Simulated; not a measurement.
# GaN/AlN: band offsets and transmission through a thin layer, part 2 of 4

Is the second crystal in GaN/AlN a barrier for electrons, for holes, or both? The lead is GaN wurtzite(0001) and the layer set into it AlN wurtzite(0001), on a common net of side 3.22 Å (+0.0 % and +2.9 % against typed lattice constants near PBE's). Layer spacings come from each crystal relaxed along the normal on that net, and the joins take the mean spacing. The first steps treat the bulk crystals alone.

PBE DFT, plane waves, PAW files (the session's first sound run).

So far. Step 3 (The bulk crystal and its band edges, strain 0, crystal …): The searched edges give 1.71 eV, as on the mesh.

## (4) Relaxing along the normal, strain 0.0288, crystal AlN wurtzite(0001)

System of this step: AlN. The structure is hexagonal, space group P6_3mc (No. 186). The conventional cell has a = 3.220 Å, b = 3.220 Å, c = 4.919 Å, α = 90.00°, β = 90.00°, γ = 120.00°. Nearest to Al lie 4 N at 1.88 to 1.95 Å. Nearest to N lie 4 Al at 1.88 to 1.95 Å. Farther neighbours and most contacts between anions are not listed.

The crystal is held to the common net and relaxed along the normal.

input.yaml

```yaml
crystal:
  lattice:
    - [3.22, 0.0, 0.0]
    - [-1.61, 2.7886018002, 0.0]
    - [0.0, 0.0, 4.9189584665]
  atoms:
    - { symbol: Al, position: [0.3333333333, 0.6666666667, 0.0] }
    - { symbol: "N", position: [0.3333333333, 0.6666666667, 0.382] }
    - { symbol: Al, position: [0.6666666667, 0.3333333333, 0.5] }
    - { symbol: "N", position: [0.6666666667, 0.3333333333, 0.882] }
kpoints:
  mp_grid: { grid: [8, 8, 6] }
scf:
  occupations: { method: fixed }
  max_iter: 120
hamiltonian:
  xc: pbe
output: {}
relax:
  f_tol: 0.01
  max_steps: 40
  cell: { fix: [a, b, angles] }
```

Command:

```console
$ dft run input.yaml --threads 4 --pin off --max-ram 8192MiB --backend cpu --events-out ev --progress --plain --runs-dir out
```

Numbers of over 12 decimals in the logs are rounded to 6 here.

The log of the run:

```text
[...]
Crystal: 4 atoms, lattice volume = 44.169 Å³
Basis set: ecut = 420 eV, 881 PW (Γ), exchange–correlation on 48×48×72 points (8 copies of the dense FFT grid, shifted against one another)
Bands: 12, of which v1, the nominal top of the filled ones, is band 8 counted from 1 (7 counted from 0)
Symmetry: 12 space group operations
[...]
k-points: 40 of 384 (time reversal used)
[...]
SCF iter   1: F=—  HF=-1848.398419 eV  |F-HF|=—  |Δ(HF+E_count)|=         —  Δρ=9.55e-4  dr2=1.32e-4  ethr=1.77e-3  ⟨swp⟩=5.0  Hψ=2657  notcnv=0  defer=66
[...]
SCF iter   6: F=-1848.398560 eV  HF=-1848.398560 eV  |F-HF|=8.50e-11  |Δ(HF+E_count)|=   1.39e-8  Δρ=4.68e-7  dr2=4.17e-11  ethr=4.09e-11  ⟨swp⟩=1.3  Hψ=1440  notcnv=0
SCF 1 converged in 6 iterations: F = -1848.398560 eV  dr2 = 4.17e-11
[...]
relax step   1: F+E_penalty+E_count = -1848.39855961 eV  Δ(F+E_penalty+E_count) = +0.000e0 eV  max|allowed force component| = 4.831e-1 eV/Å  Δτ_max = 0.0000 Å  P = -6.469 GPa  Ω = 44.169 Å³  fix = [a, b, alpha, beta, gamma]  reactions: a -12.121, b -12.121 GPa  (6 SCF iters, dr2 threshold 1.00e-7 eV, accepted)
Crystal: 4 atoms, lattice volume = 44.246 Å³
[...]
SCF iter   4: F=-1848.407153 eV  HF=-1848.407153 eV  |F-HF|=2.11e-8  |Δ(HF+E_count)|=   2.97e-6  Δρ=4.68e-5  dr2=3.58e-7  ethr=2.50e-9  ⟨swp⟩=3.0  Hψ=1893  notcnv=0
SCF 2 converged in 4 iterations: F = -1848.407153 eV  dr2 = 3.58e-7
relax step   2: F+E_penalty+E_count = -1848.40715300 eV  Δ(F+E_penalty+E_count) = -8.593e-3 eV  max|allowed force component| = 3.456e-1 eV/Å  Δτ_max = 0.0042 Å  P = -6.957 GPa  Ω = 44.246 Å³  energy of the carried Pulay correction = -2.236e-4 eV  fix = [a, b, alpha, beta, gamma]  reactions: a -12.002, b -12.002 GPa  (4 SCF iters, dr2 threshold 4.00e-7 eV, accepted)
Crystal: 4 atoms, lattice volume = 44.273 Å³
[...]
SCF iter   5: F=-1848.416899 eV  HF=-1848.416899 eV  |F-HF|=7.24e-8  |Δ(HF+E_count)|=   4.60e-7  Δρ=2.78e-5  dr2=2.23e-7  ethr=2.50e-9  ⟨swp⟩=2.0  Hψ=1691  notcnv=0
SCF 3 converged in 5 iterations: F = -1848.416899 eV  dr2 = 2.23e-7
relax step   3: F+E_penalty+E_count = -1848.41689888 eV  Δ(F+E_penalty+E_count) = -9.746e-3 eV  max|allowed force component| = 3.468e-2 eV/Å  Δτ_max = 0.0128 Å  P = -7.475 GPa  Ω = 44.273 Å³  energy of the carried Pulay correction = -3.030e-4 eV  fix = [a, b, alpha, beta, gamma]  reactions: a -11.379, b -11.379 GPa  (5 SCF iters, dr2 threshold 4.00e-7 eV, accepted)
[...]
relax step   4: F+E_penalty+E_count = -1848.41699194 eV  Δ(F+E_penalty+E_count) = -9.307e-5 eV  max|allowed force component| = 2.996e-3 eV/Å  Δτ_max = 0.0014 Å  P = -7.535 GPa  Ω = 44.280 Å³  energy of the carried Pulay correction = -3.217e-4 eV  fix = [a, b, alpha, beta, gamma]  reactions: a -11.315, b -11.315 GPa  (4 SCF iters, dr2 threshold 2.78e-7 eV, accepted)
[...]
relax step   5: F+E_penalty+E_count = -1848.41728933 eV  Δ(F+E_penalty+E_count) = -2.974e-4 eV  max|allowed force component| = 2.910e-3 eV/Å  Δτ_max = 0.0000 Å  P = -7.519 GPa  Ω = 44.280 Å³  fix = [a, b, alpha, beta, gamma]  reactions: a -11.309, b -11.309 GPa  stress off target by 6.06e-2 GPa on what of the cell is left free  SCF on the basis re-selected at this cell (its energy is not comparable with the rows above)  (5 SCF iters)
[...]
relax step   6: F+E_penalty+E_count = -1848.41727264 eV  Δ(F+E_penalty+E_count) = +1.669e-5 eV  max|allowed force component| = 6.308e-5 eV/Å  Δτ_max = 0.0001 Å  P = -7.543 GPa  Ω = 44.286 Å³  energy of the carried Pulay correction = -1.812e-5 eV  fix = [a, b, alpha, beta, gamma]  reactions: a -11.313, b -11.313 GPa  (4 SCF iters, dr2 threshold 9.18e-9 eV, accepted)
[...]
SCF iter   4: F=-1848.417288 eV  HF=-1848.417288 eV  |F-HF|=3.64e-12  |Δ(HF+E_count)|=  5.07e-10  Δρ=1.57e-7  dr2=3.45e-12  ethr=1.00e-12  ⟨swp⟩=2.3  Hψ=1761  notcnv=0
SCF 7 converged in 4 iterations: F = -1848.417288 eV  dr2 = 3.45e-12
relax step   7: F+E_penalty+E_count = -1848.41728795 eV  Δ(F+E_penalty+E_count) = -1.531e-5 eV  max|allowed force component| = 5.615e-5 eV/Å  Δτ_max = 0.0000 Å  P = -7.543 GPa  Ω = 44.286 Å³  fix = [a, b, alpha, beta, gamma]  reactions: a -11.313, b -11.313 GPa  stress off target by 1.71e-3 GPa on what of the cell is left free  SCF on the basis re-selected at this cell (its energy is not comparable with the rows above)  (4 SCF iters)
[...]
SCF converged after 4 iterations
Free energy (F): -1848.417288 eV
[...]
Internal energy: -1848.417288 eV  (E = F + TS)
E sigma→0 (E₀):  -1848.417288 eV
Fermi energy:    6.784317 eV
[...]
--- Forces (eV/Å), atoms counted from 1 ---
  atom   1  Al    -0.00000000    -0.00000000    -0.00005895
  atom   2  N     -0.00000000     0.00000000     0.00005334
  atom   3  Al     0.00000000     0.00000000    -0.00005895
  atom   4  N      0.00000000    -0.00000000     0.00005334
  max |Σ_I F_I| component: 1.12e-5 eV/Å
--- Stress (GPa, compression-positive) ---
      -11.313053      -0.000000       0.000000
        0.000000     -11.313053       0.000000
        0.000000       0.000000      -0.001708
  P = ⅓ Tr σ = -7.5426 GPa (-75.426 kbar)
--- Relaxed structure (5 steps of the walk, 5 accepted, 2 SCFs on fresh bases) ---
[...]
cell:  # Å, volume = 44.2859 Å³
    - [3.220000, 0, 0.0]
    - [-1.610000, 2.788602, 0.0]
    - [0.0, 0.0, 4.932003]
  atoms:
    - { symbol: Al, position: [0.333333, 0.666667, -0.00373539] }
    - { symbol: N, position: [0.333333, 0.666667, 0.385735] }
    - { symbol: Al, position: [0.666667, 0.333333, 0.496265] }
    - { symbol: N, position: [0.666667, 0.333333, 0.885735] }
```

It took 2.8 s on 4 threads of Arm Neoverse V2, shared host; peak memory 0.32 GiB.

The steps of the relaxation:

```
step  energy less that of the first step (eV)  largest force component (eV/Å)  pressure (GPa)  volume (Å³)
   1                                   0.0000                          0.4831           -6.47        44.17
   2                                  -0.0086                          0.3456           -6.96        44.25
   3                                  -0.0183                          0.0347           -7.48        44.27
   4                                  -0.0184                          0.0030           -7.53        44.28
  5*                                  -0.0187                          0.0029           -7.52        44.28
   6                                  -0.0187                          0.0001           -7.54        44.29
  7*                                  -0.0187                          0.0001           -7.54        44.29
```

Relaxation steps marked * repeat the geometry before them on a plane-wave basis chosen anew for their cell, so energy and pressure can jump there.

Forces are held to the 12 operations that the run works with; a distortion that breaks them can't arise in this run.

```
conventional cell, symmetrised  before  after  change
                         a (Å)   3.220  3.220  +0.0 %
                         b (Å)   3.220  3.220  +0.0 %
                         c (Å)   4.919  4.932  +0.3 %
              volume (Å³/atom)   11.04  11.07  +0.3 %
```

The atoms that moved most (Å, as changes of fractional coordinates times the final cell):

```
atom     dx     dy      dz  length
  N2  0.000  0.000   0.018   0.018
 Al1  0.000  0.000  -0.018   0.018
 Al3  0.000  0.000  -0.018   0.018
  N4  0.000  0.000   0.018   0.018
```

Final coordinates:

```xyz
4
Lattice="3.2200 0.0000 0.0000 -1.6100 2.7886 0.0000 0.0000 0.0000 4.9320" Properties=species:S:1:pos:R:3 pbc="T T T"
Al    0.0000    1.8591   -0.0184
N     0.0000    1.8591    1.9024
Al    1.6100    0.9295    2.4476
N     1.6100    0.9295    4.3685
```

This step gave:

* free energy: -1848.4173 eV
* Fermi energy: 6.784 eV
* pressure: -7.543 GPa

The relaxation ends with a largest force component of 5.6e-5 eV/Å.

## (5) The bulk crystal and its band edges, strain 0.0288, crystal AlN wurtzite(0001)

The band edges of the next crystal.

input.yaml

```yaml
crystal:
  lattice:
    - [3.22, 0.0, 0.0]
    - [-1.61, 2.7886018002, 0.0]
    - [0.0, 0.0, 4.9320034759]
  atoms:
    - { symbol: Al, position: [0.3333333333, 0.6666666667, -0.0037353949] }
    - { symbol: "N", position: [0.3333333333, 0.6666666667, 0.3857353949] }
    - { symbol: Al, position: [0.6666666667, 0.3333333333, 0.4962646051] }
    - { symbol: "N", position: [0.6666666667, 0.3333333333, 0.8857353949] }
kpoints:
  mp_grid: { grid: [12, 12, 6] }
  band_path: { path: [VBM, CBM], npoints: 24 }
scf:
  occupations: { method: fixed }
  max_iter: 120
hamiltonian:
  xc: pbe
output:
  eigenvalues: true
checkpoint:
  write: AlN.run
  compress: false
  write_wavefunctions: false
```

The log of the run:

```text
[...]
Crystal: 4 atoms, lattice volume = 44.286 Å³
Basis set: ecut = 420 eV, 881 PW (Γ)
Bands: 12, of which v1, the nominal top of the filled ones, is band 8 counted from 1 (7 counted from 0)
Symmetry: 12 space group operations
[...]
k-points: 76 of 864 (time reversal used)
[...]
SCF iter   1: F=—  HF=-1848.417220 eV  |F-HF|=—  |Δ(HF+E_count)|=         —  Δρ=9.58e-4  dr2=1.38e-4  ethr=1.77e-3  ⟨swp⟩=5.1  Hψ=5059  notcnv=0  defer=121
[...]
SCF iter   6: F=-1848.417589 eV  HF=-1848.417589 eV  |F-HF|=1.74e-10  |Δ(HF+E_count)|=   1.23e-8  Δρ=6.51e-7  dr2=8.86e-11  ethr=3.72e-11  ⟨swp⟩=3.7  Hψ=4944  notcnv=0
SCF 1 converged in 6 iterations: F = -1848.417589 eV  dr2 = 8.86e-11
[...]
SCF converged after 6 iterations
Free energy (F): -1848.417589 eV
[...]
Internal energy: -1848.417589 eV  (E = F + TS)
E sigma→0 (E₀):  -1848.417589 eV
Fermi energy:    6.784214 eV
[...]
--- Band table (eV; the first three rows and the last of 76) ---
  k-point 0: bands = [... 4 lower, 5.5088, 6.2712, 6.2712, 6.7842, 10.2541, 12.3362, 16.8823, 16.8823]
  k-point 1: bands = [... 4 lower, 5.5566, 6.1715, 6.2168, 6.2168, 10.7629, 12.4325, 16.7931, 16.8461]
  k-point 2: bands = [... 4 lower, 5.6899, 5.6899, 6.0715, 6.0715, 11.6893, 12.5873, 16.4600, 16.8941]
  k-point 75: bands = [... 4 lower, 2.9127, 2.9127, 5.9675, 5.9675, 13.9749, 13.9749, 14.2040, 14.2040]
```

Run time: 1.6 s. Hardware: 4 threads; peak memory 0.33 GiB.

This step gave:

```
free energy       : -1848.4176 eV
gap on the k-mesh : 3.470 eV
gap on path       : 3.470 eV, by band count; negative where bands overlap
```

Levels at VBM (eV): -5.81, -1.28, -1.28, -0.51, -0.51, 0.00, 3.47, 5.55.

The searched edges give 3.47 eV, as on the mesh.

## (6) T(E) of the stack, stack GaN 16 / AlN 4, barrier thickness 4.96 Å

This step: PBE DFT, plane waves, PAW files; ballistic transmission by layer matching, the first crystal as both leads.

System of this step: GaN (16) / AlN (4). The cell holds 20 atoms: 10 N, 8 Ga and 2 Al. Its edges and angles: a = 3.220 Å, b = 3.220 Å, c = 25.898 Å, α = 90.0°, β = 90.0°, γ = 120.0°. Regions: 0: GaN, 16 atoms (8 N and 8 Ga); 1: AlN, 4 atoms (2 N and 2 Al). The structure's axis is c.

The layer is set into the first crystal, whose middle serves as both leads. T(E) is solved over a window about the lead's gap, at the wavevectors (0, 0).

input.yaml

```yaml
crystal:
  lattice:
    - [3.22, 0.0, 0.0]
    - [-1.61, 2.7886018002, 0.0]
    - [0.0, 0.0, 25.8975478711]
  atoms:
    - { symbol: "N", position: [0.3333333333, 0.6666666667, 0.0] }
    - { symbol: Ga, position: [0.6666666667, 0.3333333333, 0.0249100618] }
    - { symbol: "N", position: [0.6666666667, 0.3333333333, 0.1011946406] }
    - { symbol: Ga, position: [0.3333333333, 0.6666666667, 0.1261047024] }
    - { symbol: "N", position: [0.3333333333, 0.6666666667, 0.2023892812] }
    - { symbol: Ga, position: [0.6666666667, 0.3333333333, 0.2272993431] }
    - { symbol: "N", position: [0.6666666667, 0.3333333333, 0.3035839218] }
    - { symbol: Ga, position: [0.3333333333, 0.6666666667, 0.3284939837] }
    - { symbol: "N", position: [0.3333333333, 0.6666666667, 0.4047785624] }
    - { symbol: Ga, position: [0.6666666667, 0.3333333333, 0.4296886243] }
    - { symbol: "N", position: [0.6666666667, 0.3333333333, 0.505973203] }
    - { symbol: Ga, position: [0.3333333333, 0.6666666667, 0.5308832649] }
    - { symbol: "N", position: [0.3333333333, 0.6666666667, 0.6071678436] }
    - { symbol: Ga, position: [0.6666666667, 0.3333333333, 0.6320779055] }
    - { symbol: "N", position: [0.6666666667, 0.3333333333, 0.7083624842] }
    - { symbol: Ga, position: [0.3333333333, 0.6666666667, 0.7332725461] }
    - { symbol: "N", position: [0.3333333333, 0.6666666667, 0.808500804] }
    - { symbol: Al, position: [0.6666666667, 0.3333333333, 0.8295503045] }
    - { symbol: "N", position: [0.6666666667, 0.3333333333, 0.9037222415] }
    - { symbol: Al, position: [0.3333333333, 0.6666666667, 0.9247717421] }
kpoints:
  mp_grid: { grid: [12, 12, 1] }
scf:
  occupations: { method: fixed }
  max_iter: 120
hamiltonian:
  xc: pbe
output:
  eigenvalues: true
  transmission:
    leads: [[6, 10]]
    kpoints: [[0.0, 0.0]]
    e_range: [-1.5, 3.7]
    de: 0.07
  write_potential: true
  write_density: true
  volumetric_format: npy
```

The log of the run:

```text
[...]
Crystal: 20 atoms, lattice volume = 232.542 Å³
Basis set: ecut = 420 eV, 4635 PW (Γ)
Bands: 100, of which v1, the nominal top of the filled ones, is band 80 counted from 1 (79 counted from 0)
Symmetry: 6 space group operations
[...]
k-points: 19 of 144 (time reversal used)
[...]
SCF iter   1: F=—  HF=-35191.711130 eV  |F-HF|=—  |Δ(HF+E_count)|=         —  Δρ=1.20e-3  dr2=1.97e-2  ethr=1.77e-3  ⟨swp⟩=4.9  Hψ=5937  notcnv=0  defer=321
[...]
SCF iter   8: F=-35191.708828 eV  HF=-35191.708828 eV  |F-HF|=8.37e-10  |Δ(HF+E_count)|=   3.13e-8  Δρ=2.66e-6  dr2=1.73e-8  ethr=6.25e-11  ⟨swp⟩=11.4  Hψ=7316  notcnv=0
SCF 1 converged in 8 iterations: F = -35191.708828 eV  dr2 = 1.73e-8
[...]
transmission: 7 of 34 steps passed
transmission: 15 of 34 steps passed
[...]
transmission: 34 of 34 steps passed
SCF converged after 8 iterations
Free energy (F): -35191.708828 eV
[...]
Internal energy: -35191.708828 eV  (E = F + TS)
E sigma→0 (E₀):  -35191.708828 eV
Fermi energy:    9.054372 eV
[...]
--- Band table (eV; the first three rows and the last of 19) ---
  k-point 0: bands = [... 76 lower, 8.8226, 8.8226, 9.0544, 9.0544, 10.7123, 11.5321, 11.8242, 12.6084, ... 16 higher]
  k-point 1: bands = [... 76 lower, 8.6798, 8.7453, 8.7955, 8.9857, 11.2471, 11.8890, 12.1846, 12.9441, ... 16 higher]
  k-point 2: bands = [... 76 lower, 8.3374, 8.5363, 8.6259, 8.7944, 12.1152, 12.5521, 12.8643, 13.4861, ... 16 higher]
  k-point 18: bands = [... 76 lower, 7.2251, 7.2461, 7.5523, 7.5612, 13.8342, 14.3544, 14.5374, 14.9761, ... 16 higher]
--- Transmission ---
  basis      : 85 plane waves across, 34 finite elements along
  points     : 1, as listed
  energies   : 75 from -1.500000 to 3.680000 eV about the Fermi level, 0.070000 eV apart; the leads are filled to 0.828947 eV, and channels, transmission and decay are at 0.810000 eV
  crystal 0  : N2Ga2, at the sites [6, 10], period 5.2414 Å, over 20.97 Å; its Hamiltonian steps by up to 219.2 meV: too much for a lead, lay more layers or, if its atoms are ordered, name the step of that order
    offset         : up to 0.0000 Å between an atom of the period and one for which it stands
    channels       : 0.000000e0 a spin
    conductance    : none, the energies end too early or step too widely for 300 K: set another output.transmission.e_range or a lower de, or, where they end at an eighth of basis.ecutwfc, a higher one
    slowest decay  : 0.1233 /Å at (0.0000, 0.0000)
  junction   : crystal 0 to crystal 0, 11.79 to 32.45 Å
    transmission   : 0.000000e0 a spin
[...]
```

Wall time 14 s (4 threads); peak memory 0.92 GiB.

The run converged, but its result is set aside: the leads' potential steps by 219 meV from one period to the next, far too much for a lead.

(Continued in part 3 of 4.)

[Logs are printed without paths, hosts, clocks, repeated set-up lines and the standing remarks that a program may print on its own settings, such as how far it seeks lower states.]

[Hosts, paths, dates, database ids (printed as entryN), source tags and the programs' standing remarks are cut or masked in the printed files.]
